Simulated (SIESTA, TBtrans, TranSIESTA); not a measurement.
# Green-function transport: 3 layers of Nb in Li(110), on the host's in-plane sites (relaxed at zero bias, lead layers held), part 2 of 4

Which level of theory is enough for the transmission of 3 layers of Nb in Li(110), on the host's in-plane sites (relaxed at zero bias, lead layers held)? The current runs along the third cell vector; the first and last atoms are layers of the leads.

SIESTA 5.4.2, TranSIESTA 5.4.2 and TBtrans 5.4.2; PBE, numerical atomic orbitals (DZP), PseudoDojo norm-conserving files converted to PSML; other levels are named step by step (the session's first sound run).

So far. Step 2 (Relaxing the channel): The path lists 5 of the run's 6 geometries; the energy of the last one is missing from the table. From the first geometry to the last the energy changes by -0.0315 eV. Step 3 (One principal layer of the lead): SIESTA lists orbital radii in bohr. The longest on the lead's atoms, 8.99 bohr, is 4.76 Å, so two such orbitals overlap up to 9.51 Å; the nearest atoms of layers two apart are 12.28 Å apart.

**4. The junction at zero bias, case PBE, DZP**

This step: PBE, numerical atomic orbitals (DZP), PseudoDojo norm-conserving files converted to PSML; open system by non-equilibrium Green functions (TranSIESTA 5.4.2).

System of this step: 3 layers of Nb in Li(110), on the host's in-plane sites as built, then relaxed. The cell holds 16 atoms: 13 Li and 3 Nb. Cell: a = 3.440 Å, b = 2.979 Å, c = 38.182 Å, α = 90.0°, β = 90.0°, γ = 54.7°. Regions: left electrode layer, 4 atoms (4 Li); scattering region, 8 atoms (5 Li and 3 Nb); right electrode layer, 4 atoms (4 Li). The structure's axis is c.

The scattering region is made self-consistent with the leads attached; the density comes from a contour in the complex plane, and the charge is free to flow in or out.

DEV.fdf

```
SystemLabel DEV
NumberOfAtoms 16
NumberOfSpecies 2
%block ChemicalSpeciesLabel
  1 3 Li
  2 41 Nb
%endblock ChemicalSpeciesLabel
LatticeConstant 1.0 Ang
%block LatticeVectors
  3.440000 0.000000 0.000000
  1.720000 2.432447 0.000000
  0.000000 0.000000 38.181812
%endblock LatticeVectors
AtomicCoordinatesFormat Ang
%block AtomicCoordinatesAndAtomicSpecies
  0.000000 0.000000 1.216224 1
  1.720000 0.000000 3.648671 1
  0.000000 0.000000 6.081118 1
  1.720000 0.000000 8.513566 1
  -0.000000 0.000000 10.939849 1
  1.720000 0.000000 13.342175 1
  0.000000 0.000000 15.728735 2
  1.720000 0.000000 17.874690 2
  0.000000 -0.000000 20.019447 2
  1.720000 0.000000 22.407079 1
  0.000000 0.000000 24.808584 1
  1.720000 0.000000 27.232592 1
  0.000000 0.000000 29.668246 1
  1.720000 0.000000 32.100694 1
  0.000000 0.000000 34.533141 1
  1.720000 0.000000 36.965588 1
%endblock AtomicCoordinatesAndAtomicSpecies
XC.Functional GGA
XC.Authors PBE
PAO.BasisSize DZP
PAO.EnergyShift 0.01 Ry
PAO.SplitNorm 0.15
Mesh.Cutoff 300 Ry
ElectronicTemperature 300 K
Spin non-polarized
MaxSCFIterations 200
SCF.MustConverge true
SCF.DM.Tolerance 0.002
SCF.H.Tolerance 0.03 eV
TS.SCF.DM.Tolerance 0.0001
TS.SCF.H.Tolerance 2.205e-04 Ry
SCF.Mixer.Method Pulay
SCF.Mixer.Weight 0.05
SCF.Mixer.History 10
WriteMullikenPop 1
PAO.Polarization.NonPerturbative true
%block kgrid.MonkhorstPack
  8 0 0 0.0
  0 10 0 0.0
  0 0 2 0.0
%endblock kgrid.MonkhorstPack
%block TS.Elecs
  Left
  Right
%endblock TS.Elecs
%block TS.Elec.Left
  HS ELEC.TSHS
  DM-init bulk
  chemical-potential Left
  semi-inf-direction -A3
  electrode-position 1
  bulk true
  Eta 0.0001 eV
  Out-of-core true
  tbt.Out-of-core false
%endblock TS.Elec.Left
%block TS.Elec.Right
  HS ELEC.TSHS
  DM-init bulk
  chemical-potential Right
  semi-inf-direction +A3
  electrode-position end -1
  bulk true
  Eta 0.0001 eV
  Out-of-core true
  tbt.Out-of-core false
%endblock TS.Elec.Right
%block TS.ChemPots
  Left
  Right
%endblock TS.ChemPots
%block TS.ChemPot.Left
  mu V/2
  contour.eq
    begin
      C-Left
      T-Left
    end
%endblock TS.ChemPot.Left
%block TS.Contour.C-Left
  part circle
  from -80.0 eV + V/2 to -10 kT + V/2
  points 40
  method g-legendre
%endblock TS.Contour.C-Left
%block TS.Contour.T-Left
  part tail
  from prev to inf
  points 10
  method g-fermi
%endblock TS.Contour.T-Left
%block TS.ChemPot.Right
  mu -V/2
  contour.eq
    begin
      C-Right
      T-Right
    end
%endblock TS.ChemPot.Right
%block TS.Contour.C-Right
  part circle
  from -80.0 eV - V/2 to -10 kT - V/2
  points 40
  method g-legendre
%endblock TS.Contour.C-Right
%block TS.Contour.T-Right
  part tail
  from prev to inf
  points 10
  method g-fermi
%endblock TS.Contour.T-Right
TS.Elecs.Neglect.Principal true
TS.Contours.Eq.Pole 2.5 eV
%block TS.Contours.nEq
  neq
%endblock TS.Contours.nEq
%block TS.Contour.nEq.neq
  part line
  from -|V|/2 - 5 kT to |V|/2 + 5 kT
  delta 0.02 eV
  method mid-rule
%endblock TS.Contour.nEq.neq
Diag.ParallelOverK true
SaveElectrostaticPotential true
DM.UseSaveDM true
SolutionMethod transiesta
TS.Voltage 0 eV
TS.SCF.dQ.Converge false
TS.Contours.nEq.Eta 0.005 eV
```

Command:

```sh
> OMP_NUM_THREADS=1 mpirun -n 4 siesta DEV.fdf > dzp.scf0.out
```

What it wrote:

```text
[set-up: chosen lines alone; mixer, timer, moment and ruler lines and repeats of a warning are left out throughout]
                           *  WELCOME TO SIESTA  *
reinit: Reading from file DEV.fdf
reinit: System Label: DEV
Semicore shell(s) with  2 electrons included in the valence for Li
Semicore shell(s) with  8 electrons included in the valence for Nb
# WARNING: This information might be incomplete!
siesta: System type = bulk
initatomlists: Number of atoms, orbitals, and projectors:     16   135   158
redata: Spin configuration                          = none
redata: Mesh Cutoff                                 =   300.0000 Ry
redata: Max. number of SCF Iter                     =      200
Total number of electrons:    78.000000
siesta: k-grid: Number of k-points = 93
Electrode: Left has very few k-points in the semi-infinite direction, at least 20 is recommended.
ts: Voltage                                         =    0.0000 Volts
ts: Electronic temperature                          =  300.000000 K
ts: Solution method                                 =    BTD
ts:           >> Electrodes <<
ts: >> Left
ts:   Semi-infinite direction for electrode         = negative wrt. E3
ts:   Chemical shift                                =    0.000000 eV
ts:   Electronic temperature                        =  300.000000 K
ts:   Bulk H, S in electrode region                 =    T
ts: >> Right
ts:   Semi-infinite direction for electrode         = positive wrt. E3
ts:   Chemical shift                                =    0.000000 eV
ts:   Electronic temperature                        =  300.000000 K
ts:   Bulk H, S in electrode region                 =    T
ts:            >> Residual contour <<
ts:    Number of poles                              =   16
ts:          >> Equilibrium contour <<
 Left principal cell is perfect!
 Right principal cell is perfect!
Attempting to read DM, EDM from TSDE file... Failed...
Attempting to read DM from file... Failed...
transiesta: Initialization run using siesta
InitMesh: MESH = 30 x 30 x 400 = 360000
InitMesh: Mesh cutoff (required, used) =   300.000   303.326 Ry
[...]
iscf     Eharris(eV)        E_KS(eV)     FreeEng(eV)     dDmax    Ef(eV) dHmax(eV)
   scf:    1    -1411.735038    -5571.017470    -5571.042836  0.674599 -4.913637800.939327
   scf:    2    16470.271852    -1846.344847    -1846.349224  3.232903-36.523809**********
   scf:    3    -4948.960247    -3554.342187    -3554.355467  1.103652-13.880980**********
   scf:    4    -3502.314794    -3528.358639    -3528.372057  0.023273-13.983133**********
   scf:    5    -4093.769729    -3815.258045    -3815.266467  0.354404-13.355402**********
[... further lines left out ...]
   scf:  196     2066.346756    -1992.074054    -1992.079843  6.931710-30.883260**********
   scf:  197    -4030.722333    -3207.780906    -3207.795899  3.376723-27.059450**********
   scf:  198    -1177.709860    -2327.670704    -2327.678319  3.295588-44.441426**********
   scf:  199     -989.550781    -1773.412098    -1773.425007  0.942572-27.813974**********
   scf:  200    62137.616316     9776.726364     9776.718335 59.359916  2.214430**********
SCF_NOT_CONV: SCF did not converge in maximum number of steps (required).
[...]
Stopping Program from Node:    0
```

Elapsed: 3.5 min, on 4 MPI ranks of Arm Neoverse V2, shared host; peak memory 0.99 GiB.

The run stopped without converging, so none of its numbers is a property of the system.

The cycle did not settle within its cap; gentler mixing or a higher electronic temperature are the usual first tries.

**5. The junction at zero bias**

This step: PBE, numerical atomic orbitals (TZP), PseudoDojo norm-conserving files converted to PSML; open system by non-equilibrium Green functions (TranSIESTA 5.4.2).

Changed here: basis TZP. A smaller basis is cheaper as a rule and a larger one more complete; the conductance shows what that is worth. The electrode was run again at this level first.

DEV.fdf: that of step 4 with these lines changed.

```diff
@@ -34,3 +34,3 @@
 XC.Authors PBE
-PAO.BasisSize DZP
+PAO.BasisSize TZP
 PAO.EnergyShift 0.01 Ry
```

Command:

```sh
> OMP_NUM_THREADS=1 mpirun -n 4 siesta DEV.fdf > tzp.scf0.out
```

What it wrote:

```text
[set-up: chosen lines alone; mixer, timer, moment and ruler lines and repeats of a warning are left out throughout]
                           *  WELCOME TO SIESTA  *
reinit: Reading from file DEV.fdf
reinit: System Label: DEV
Semicore shell(s) with  2 electrons included in the valence for Li
Semicore shell(s) with  8 electrons included in the valence for Nb
# WARNING: This information might be incomplete!
siesta: System type = bulk
initatomlists: Number of atoms, orbitals, and projectors:     16   166   158
redata: Spin configuration                          = none
redata: Mesh Cutoff                                 =   300.0000 Ry
redata: Max. number of SCF Iter                     =      200
Total number of electrons:    78.000000
siesta: k-grid: Number of k-points = 93
Electrode: Left has very few k-points in the semi-infinite direction, at least 20 is recommended.
ts: Voltage                                         =    0.0000 Volts
ts: Electronic temperature                          =  300.000000 K
ts: Solution method                                 =    BTD
ts:           >> Electrodes <<
ts: >> Left
ts:   Semi-infinite direction for electrode         = negative wrt. E3
ts:   Chemical shift                                =    0.000000 eV
ts:   Electronic temperature                        =  300.000000 K
ts:   Bulk H, S in electrode region                 =    T
ts: >> Right
ts:   Semi-infinite direction for electrode         = positive wrt. E3
ts:   Chemical shift                                =    0.000000 eV
ts:   Electronic temperature                        =  300.000000 K
ts:   Bulk H, S in electrode region                 =    T
ts:            >> Residual contour <<
ts:    Number of poles                              =   16
ts:          >> Equilibrium contour <<
 Left principal cell is perfect!
 Right principal cell is perfect!
Attempting to read DM, EDM from TSDE file... Failed...
Attempting to read DM from file... Failed...
transiesta: Initialization run using siesta
InitMesh: MESH = 30 x 30 x 400 = 360000
InitMesh: Mesh cutoff (required, used) =   300.000   303.326 Ry
[...]
iscf     Eharris(eV)        E_KS(eV)     FreeEng(eV)     dDmax    Ef(eV) dHmax(eV)
   scf:    1    -1422.871181    -5574.793990    -5574.819531  1.197670 -4.916890800.184151
   scf:    2    16524.184642    -1829.612794    -1829.617375  2.188242-36.535702**********
   scf:    3    -4948.743303    -3547.377458    -3547.390902  1.062344-13.874094**********
   scf:    4    -3521.095784    -3534.244327    -3534.257899  0.005332-13.925283**********
   scf:    5    -4202.363256    -3874.321574    -3874.330898  0.211603-13.190304**********
[... further lines left out ...]
   scf:  196   689340.081490   166573.063553   166573.061570**********135.304064**********
   scf:  197   155960.077329   161196.912604   161196.908459********** 66.020327**********
   scf:  198   290851.320417    39353.398077    39353.394869**********-82.501321**********
   scf:  199    57885.203859    47365.088741    47365.087795192.683297-96.253791**********
   scf:  200    32748.404992    39365.896102    39365.891688128.633635********************
SCF_NOT_CONV: SCF did not converge in maximum number of steps (required).
[...]
Stopping Program from Node:    0
```

The job ended after 4.9 min (4 MPI ranks; peak memory 1.1 GiB).

The run stopped without converging, so none of its numbers is a property of the system.

The cycle did not settle within its cap; gentler mixing or a higher electronic temperature are the usual first tries.

**6. The junction at zero bias, case basis SZ**

This step: PBE, numerical atomic orbitals (SZ), PseudoDojo norm-conserving files converted to PSML; open system by non-equilibrium Green functions (TranSIESTA 5.4.2).

Changed here: basis SZ. A smaller basis is cheaper as a rule and a larger one more complete; the conductance shows what that is worth. The electrode was run again at this level first.

DEV.fdf: that of step 5 with these lines changed.

```diff
@@ -34,3 +34,3 @@
 XC.Authors PBE
-PAO.BasisSize TZP
+PAO.BasisSize SZ
 PAO.EnergyShift 0.01 Ry
```

Command:

```sh
> OMP_NUM_THREADS=1 mpirun -n 4 siesta DEV.fdf > sz.scf0.out
```

What it wrote:

```text
[...]
initatomlists: Number of atoms, orbitals, and projectors:     16    56   158
siesta: k-grid: Number of k-points = 93
ts: Voltage                                         =    0.0000 Volts
Attempting to read DM, EDM from TSDE file... Failed...
Attempting to read DM from file... Failed...
InitMesh: MESH = 30 x 30 x 400 = 360000
[...]
iscf     Eharris(eV)        E_KS(eV)     FreeEng(eV)     dDmax    Ef(eV) dHmax(eV)
[...]
ts-scf:   11    -7745.136617    -7745.193042    -7745.193042  0.001201 -5.161460  0.018647
[...]
ts-scf:   13    -7745.169948    -7745.189768    -7745.189768  0.000943 -5.161460  0.002305
ts-q:    54.378    12.289    -0.365    12.289    -0.312 -0.922E-02
ts-scf:   14    -7745.189454    -7745.189614    -7745.189614  0.000025 -5.161460  0.002131
[...]
SCF Convergence by DM+H criterion
max |DM_out - DM_in|         :     0.0000251457
max |H_out - H_in|      (eV) :     0.0021314332
     Q(TS) - Q(dev)          :    -0.0092204881
SCF cycle converged after 14 iterations
Total charge                  [Q]  :     77.99078
Excess charge                [dQ]  : -9.22049E-03
siesta:         Total =   -7618.284667
siesta:         Fermi =      -5.161460
Job completed
```

Run time: 10 s. Hardware: 4 MPI ranks; peak memory 0.79 GiB.

The open region is not held to a fixed charge; it ends 0.0092 electron under neutrality, which is small.

**7. T(E) at 0 V, case basis SZ**

This step: PBE, numerical atomic orbitals (SZ), PseudoDojo norm-conserving files converted to PSML; open system by non-equilibrium Green functions (TBtrans 5.4.2).

With the Hamiltonian fixed, the transmission follows on an energy grid along the real axis; no further self-consistency is needed.

TBT.fdf

```
TS.Voltage 0 eV
%block TBT.k
  14 0 0 0.0
  0 18 0 0.0
  0 0 1 0.0
%endblock TBT.k
%block TBT.Contour.line
  from -1.02 eV to 1.02 eV
  delta 0.04 eV
  method mid-rule
%endblock TBT.Contour.line
TBT.T.Bulk true
TBT.DOS.Gf true
TBT.T.Eig 0
TBT.Elecs.Eta 0.0001 eV
%include DEV.fdf
```

Command:

```sh
> OMP_NUM_THREADS=1 mpirun -n 4 tbtrans TBT.fdf > sz.tbt0.out
```

What it wrote:

```text
[set-up: chosen lines alone; mixer, timer, moment and ruler lines and repeats of a warning are left out throughout]
                           *  WELCOME TO TBtrans  *
reinit: Reading from file TBT.fdf
reinit: System Label: DEV
tbt: Number of transport k-points = 128
tbt: Electronic temperature (reference)             =  300.0000 K
tbt: No applied bias
tbt:           >> Electrodes <<
tbt: >> Left
tbt:   Chemical shift                               =    0.000000 eV
tbt:   Electronic temperature                       =  300.000000 K
tbt:   Electrode self-energy imaginary Eta          =  0.1000E-03 eV
tbt: >> Right
tbt:   Chemical shift                               =    0.000000 eV
tbt:   Electronic temperature                       =  300.000000 K
tbt:   Electrode self-energy imaginary Eta          =  0.1000E-03 eV
ts:              >> TBtrans contour <<
 Left principal cell is perfect!
 Right principal cell is perfect!
Region (8): [A]-device
  [ 5 -- 12 ]
  [ 1 -- 4 ]
  [ 5 -- 8 ]
  [ 13 -- 16 ]
  [ 9 -- 12 ]
Region (3): [TRI] device region
tbt: [memory] sum of electrode and sparse: 367.062 kB
tbt: Estimated file size of DEV.TBT.nc: 1.477 MB
[...]
Currents (ensure entire Fermi function window):
Left -> Right, V [V] / I [A]:  0.00000     V /  0.00000     A
Left -> Right, V [V] / P [W]:  0.00000     V /  0.00000     W
```

The job ended after 1.9 s (4 MPI ranks; peak memory 0.2 GiB).

This step gave:

```
transmission at the Fermi level : 0.4259
open channels of the lead       : 0.8528
conductance                     : 0.4359 G₀
conductance per area            : 4.04e14 S/m²
```

One spin. The transmission by energy, zero at the Fermi level:

```csv
energy (eV),transmission
-1.000,0.316
-0.960,0.311
-0.880,0.317
-0.840,0.319
-0.800,0.326
-0.720,0.336
-0.680,0.347
-0.640,0.361
-0.560,0.398
-0.520,0.408
-0.440,0.425
-0.400,0.429
-0.360,0.465
-0.280,0.526
-0.240,0.527
-0.200,0.515
-0.120,0.481
-0.080,0.460
-0.040,0.447
0.000,0.426
0.040,0.433
0.080,0.426
0.120,0.424
0.200,0.391
0.240,0.380
0.280,0.377
0.360,0.394
0.400,0.421
0.440,0.430
0.520,0.449
0.560,0.457
0.640,0.495
0.680,0.513
0.720,0.530
0.800,0.550
0.840,0.554
0.880,0.556
0.960,0.561
1.000,0.556
```

At the mean Fermi level; k in fractions of b1, b2. Transmission by k, the first 40 of 128 rows:

```csv
k1,k2,weight,t
-0.4286,-2.50e-17,0.007937,0.0785
-0.3571,-3.43e-17,0.007937,0.8913
-0.2857,-2.34e-17,0.007937,0.09021
-0.2143,-1.25e-17,0.007937,0.9407
-0.1429,-1.17e-17,0.007937,0.7099
-0.07143,-5.85e-18,0.007937,0.05748
0,0,0.003968,0.02569
0.5,1.56e-17,0.003968,1.202
-0.4286,0.05556,0.007937,0.9681
-0.3571,0.05556,0.007937,0.9974
-0.2857,0.05556,0.007937,0.7317
-0.2143,0.05556,0.007937,0.2851
-0.1429,0.05556,0.007937,0.7443
-0.07143,0.05556,0.007937,0.5734
0,0.05556,0.007937,0.009854
0.07143,0.05556,0.007937,0.03995
0.1429,0.05556,0.007937,0.6863
0.2143,0.05556,0.007937,0.8378
0.2857,0.05556,0.007937,0.9826
0.3571,0.05556,0.007937,0.2522
0.4286,0.05556,0.007937,0.4398
0.5,0.05556,0.007937,0.3755
-0.4286,0.1111,0.007937,0.888
-0.3571,0.1111,0.007937,0.9309
-0.2857,0.1111,0.007937,0.7967
-0.2143,0.1111,0.007937,0.9276
-0.1429,0.1111,0.007937,0.3927
-0.07143,0.1111,0.007937,0.0747
0,0.1111,0.007937,0.08503
0.07143,0.1111,0.007937,0.2249
0.1429,0.1111,0.007937,0.6853
0.2143,0.1111,0.007937,0.04872
0.2857,0.1111,0.007937,0.3027
0.3571,0.1111,0.007937,0.0279
0.4286,0.1111,0.007937,0.01174
0.5,0.1111,0.007937,0.9274
-0.4286,0.1667,0.007937,0.1616
-0.3571,0.1667,0.007937,0.8552
-0.2857,0.1667,0.007937,0.4059
-0.2143,0.1667,0.007937,0.8191
```

Mulliken DOS an atom, one spin over height of the atomic layer and energy from the Fermi level.

Ten even steps from '_' (0.04 states/eV) to '@' (2.51 states/eV), each cell a mean:
```
____::__::______
____..__..______
____..__..______
____==__==______
____..__..______
____::__::______
____..__..______
____..__..______
____..__..______
____::..::______
____..__..______
____..__..______
____::..::______
____......______
____::..::______
____::..::______
____......______
____......______
__..@@==@@..____
____......______
____......______
____::..::______
```
Columns: height of the atomic layer (Å) from 10.9 to 27.2 (not evenly spaced); rows upwards: energy from the Fermi level (eV) from -1 to 1.

One spin. Table of open channels of the lead by energy, zero at the Fermi level:

energy (eV), open channels of the lead and a bar from the least value:
```
   -1.000      0.694 
   -0.920      0.718 ##
   -0.800      0.750 ######
   -0.720      0.750 ######
   -0.600      0.789 ##########
   -0.520      0.789 ##########
   -0.440      0.813 ############
   -0.320      0.821 #############
   -0.240      0.829 ##############
   -0.160      0.845 ###############
   -0.040      0.853 ################
    0.000      0.853 ################
    0.040      0.861 #################
    0.160      0.869 ##################
    0.240      0.885 ###################
    0.320      0.892 ####################
    0.440      0.908 ######################
    0.520      0.932 ########################
    0.600      0.932 ########################
    0.720      0.948 ##########################
    0.800      0.964 ############################
    0.920      0.980 #############################
    1.000      0.988 ##############################
```

One spin; device region. Density of states, device against energy, zero at the Fermi level; read off at these points:

```csv
energy (eV),"density of states, device (states/eV)"
-1.000,2.27
-0.920,2.18
-0.880,2.05
-0.800,1.88
-0.720,1.85
-0.680,14.5
-0.640,2.04
-0.600,2.08
-0.520,1.94
-0.440,1.89
-0.360,3.67
-0.320,2.16
-0.240,1.88
-0.160,1.86
-0.120,2.75
-0.040,2.21
0.000,1.84
0.040,1.73
0.120,2.21
0.160,2.25
0.240,1.74
0.320,1.92
0.360,1.82
0.440,1.72
0.520,1.69
0.600,1.55
0.640,1.51
0.680,4.11
0.720,2.26
0.800,1.56
0.880,1.66
0.920,1.79
1.000,2.48
```

The conductance is 0.436 G0. The layers next to the electrodes carry up to 2.6 times the density of states of their neighbours, as a mean over the energy window, which a clean join to the bulk electrodes would not give, so these densities of states aren't the junction's own. In two junctions of this kind that were run again with their own Hamiltonian in the electrode layers, the excess vanished and the conductance moved by 4 and 5 % (one of them with a smaller broadening too); single k-points can move more. By hand: With G0 = 2e²/h = 77.48 µS, G = 0.436 × 77.48 µS = 33.8 µS, a resistance of 29.6 kΩ a cell. Per area that is a resistance of 0.00248 Ω µm², or 1.21 fΩ m² once the contact resistance of the lead's 0.8554 channels (thermal mean) is taken off.

(Part 2 of 4 ends here.)

[Logs are printed without paths, hosts, clocks, repeated set-up lines and the standing remarks that a program may print on its own settings, such as how far it seeks lower states.]

[Hosts, paths, dates, database ids (printed as entryN), source tags and the programs' standing remarks are cut or masked in the printed files.]

[The hand estimate by Mott's formula is printed only where it lies within 25 % of the full integral.]
